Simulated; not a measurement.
# Simulated STM of Ni monolayer on Cu(100), started antiferromagnetic, part 2 of 2

Aim: Tersoff-Hamann images and vacuum spectra of Ni monolayer on Cu(100), started antiferromagnetic.

Plane-wave DFT, PBE, built-in PAW (the session's first sound run).

So far, work function, upper face (eV): step 2 (relaxing the slab) 4.89.

## 3. Band densities for the images (continued)

Band density in the ca plane at fractional y = 0.000, with atoms of Cu and Ni within 0.2 Å of it.

Values in Å⁻³, 5 rows by 16 columns, each cell a mean:
```
0.0 0.1 0.0 0.0 0.0 0.1 0.0 0.0 0.9 1.1 0.0 0.0 0.0 0.0 0.0 0.0
0.0 0.0 0.0 0.0 0.0 0.0 0.0 0.1 0.0 0.0 0.0 0.0 0.0 0.0 0.0 0.0
0.0 0.0 0.0 0.2 0.0 0.0 0.1 0.5 0.0 0.0 0.0 0.0 0.0 0.0 0.0 0.0
0.0 0.0 0.0 0.0 0.0 0.0 0.0 0.0 0.1 0.1 0.0 0.0 0.0 0.0 0.0 0.0
0.0 0.1 0.0 0.0 0.0 0.2 0.0 0.0 1.7 2.0 0.0 0.0 0.0 0.0 0.0 0.0
```
Columns run along c (16.0 Å, from fractional 0.28 to 0.95 of the cell), rows up along a (3.6 Å). Atoms in or near the plane, at fractional coordinates: Cu at (0.35, 0.00), Cu at (0.43, 0.50), Cu at (0.50, 0.00), Cu at (0.58, 0.50), Ni at (0.65, 0.00).

By hand: a state at energy E under a flat barrier decays with κ = 0.512 √(barrier in eV) Å⁻¹. For the window at +0.2 V the mean barrier is 4.90 − (+0.10) = 4.80 eV, so κ = 1.12 Å⁻¹ for states at the zone centre; the fit gives 1.18 Å⁻¹. It is larger, as for states with momentum along the surface, which decay faster.

Over the biases and setpoints the corrugation runs from 0.0025 to 0.13 Å.

## 4. A changed input

A run with a changed input: it repeats the earlier run that gave the images with kpoints.mp_grid.grid from [16, 16, 1] to [4, 4, 1]; its output block differs too.

input.yaml

```yaml
crystal:
  lattice:
    - [3.61, 0.0, 0.0]
    - [0.0, 3.61, 0.0]
    - [0.0, 0.0, 24.1543636364]
  atoms:
    - { symbol: Cu, position: [0.0, 0.0, 0.3519032887] }
    - { symbol: Cu, position: [0.5, 0.5, 0.3519032887] }
    - { symbol: Cu, position: [0.0, 0.5, 0.4266309871] }
    - { symbol: Cu, position: [0.5, 0.0, 0.4266309871] }
    - { symbol: Cu, position: [0.0, 0.0, 0.5024055182] }
    - { symbol: Cu, position: [0.5, 0.5, 0.5024055192] }
    - { symbol: Cu, position: [0.0, 0.5, 0.5785093187] }
    - { symbol: Cu, position: [0.5, 0.0, 0.5785093187] }
    - { symbol: Ni, position: [0.0, 0.0, 0.6500119368], spin: 3.0 }
    - { symbol: Ni, position: [0.5, 0.5, 0.6500119668], spin: -3.0 }
magnetization:
  spin_polarized: true
kpoints:
  mp_grid: { grid: [4, 4, 1] }
hamiltonian:
  xc: pbe
scf:
  occupations: { method: fermi_dirac, width: 0.05 }
  convergence: { dr2_threshold: 1.0e-09 }
  n_extra_bands: 22
efield:
  axis: 3
  dipole_correction: true
  ramp_position: 0.97
  ramp_width: 0.06
output:
  band_densities: [{ e_range: [-0.7, 0] }, { e_range: [0, 0.7] }]
  write_potential: true
  write_density: true
  volumetric_format: npy
```

The run is started by

```sh
$ dft run input.yaml --threads 4 --pin off --max-ram 6144MiB --backend cpu --events-out ev --progress --plain --runs-dir out
```

Wall time 29 s (4 threads of Arm Neoverse V2, shared host); peak memory 1.2 GiB; 1.8 min of CPU time.

| quantity | this run | earlier run | difference |
| --- | --- | --- | --- |
| work function, upper face (eV) | 4.893 | 4.900 | -0.0062 |
| work function, lower face (eV) | 4.636 | 4.529 | 0.11 |
| dipole along the normal (e·Å) | -0.01852 | -0.02668 | 0.0082 |
| total moment (μB) | 1.755 | 1.085 | 0.67 |
| decay constant at -0.7 V (Å⁻¹) | 1.244 | 1.239 | 0.0047 |
| corrugation at -0.7 V, setpoint from 3 Å (Å) | 0.1170 | 0.1343 | -0.017 |
| corrugation at -0.7 V, setpoint from 3 Å, polarised tip (Å) | 0.1016 | 0.1313 | -0.030 |
| decay constant at +0.7 V (Å⁻¹) | 1.115 | 1.113 | 0.0019 |
| corrugation at +0.7 V, setpoint from 3 Å (Å) | 0.007573 | 0.04473 | -0.037 |

What moves beyond 0.01 in its unit (for the dipole 0.5 % and 5e-5 e·Å, for corrugations under 0.1 Å a tenth of their size): dipole along the normal (+0.00816 e·Å), total moment (+0.67 μB), work function, lower face (+0.107 eV), corrugation at +0.7 V, setpoint from 3 Å (-0.0372 Å) and corrugation at -0.7 V, setpoint from 3 Å, polarised tip (-0.0297 Å), among others.

The change shows in the results, which are not taken further.

## 5. A changed input

An input spoilt on purpose, to show how the run answers: it repeats the earlier run that gave the images with efield.axis from 3 to 2, and scf.max_iter set to 75; its output block differs too.

Edit input.yaml of step 4 so:

```diff
@@ -19,3 +19,3 @@
 kpoints:
-  mp_grid: { grid: [4, 4, 1] }
+  mp_grid: { grid: [16, 16, 1] }
 hamiltonian:
@@ -26,4 +26,5 @@
   n_extra_bands: 22
+  max_iter: 75
 efield:
-  axis: 3
+  axis: 2
   dipole_correction: true
```

The job ended after 0.47 s (4 threads; peak memory 2.1 GiB).

The input was rejected at the start.

The program's message: “Error: efield: ion 0 (Cu) at fractional coordinate 0.0000 along the field axis lies inside the sawtooth ramp with 2 of the planes that the density is read on at each end, [0.8900, 0.1100] — the ramp m …”

The fault put into the input: the field along an axis without vacuum.

## 6. Summary of results

| Property | Result |
| --- | --- |
| work function | 4.90 eV |
| filled states, sample bias -0.2 V, setpoint the mean density at 3 Å | corrugation 0.12 Å, highest over Ni |
| filled states, sample bias -0.2 V, setpoint the mean density at 5 Å | corrugation 0.013 Å, highest over Ni |
| filled states, sample bias -0.7 V, setpoint the mean density at 3 Å | corrugation 0.13 Å, highest over Ni |
| filled states, sample bias -0.7 V, setpoint the mean density at 5 Å | corrugation 0.014 Å, highest over Ni |
| filled states, sample bias -1.5 V, setpoint the mean density at 3 Å | corrugation 0.060 Å, highest over Ni |
| filled states, sample bias -1.5 V, setpoint the mean density at 5 Å | corrugation 0.0055 Å, too flat to name a site |
| empty states, sample bias +0.2 V, setpoint the mean density at 3 Å | corrugation 0.066 Å, highest over Ni |
| empty states, sample bias +0.2 V, setpoint the mean density at 5 Å | corrugation 0.0044 Å, too flat to name a site |
| empty states, sample bias +0.7 V, setpoint the mean density at 3 Å | corrugation 0.045 Å, highest over Ni |
| empty states, sample bias +0.7 V, setpoint the mean density at 5 Å | corrugation 0.0025 Å, too flat to name a site |
| empty states, sample bias +1.5 V, setpoint the mean density at 3 Å | corrugation 0.052 Å, highest over Ni |
| empty states, sample bias +1.5 V, setpoint the mean density at 5 Å | corrugation 0.0035 Å, too flat to name a site |

What this shows: The bright spots lie over Ni in the filled states and over Ni in the empty states, with corrugations from 0.0025 to 0.13 Å. Between 3 and 5 Å the density falls as exp(−2κz) with κ from 1.07 to 1.27 Å⁻¹, so the current drops by a factor of 8.5 to 13 per ångström. A spin-polarised tip changes the corrugation; over all biases run the largest change is from 0.12 to 0.092 Å. The Tersoff-Hamann model takes an s-wave tip and leaves out forces between tip and sample. The in-plane cell was held at the value typed in, not relaxed. The magnetic order is the one reached from the typed start; other orders were not compared.

[Logs are printed without paths, hosts, clocks, repeated set-up lines and the standing remarks that a program may print on its own settings, such as how far it seeks lower states.]

[Hosts, paths, dates, database ids (printed as entryN), source tags and the programs' standing remarks are cut or masked in the printed files.]
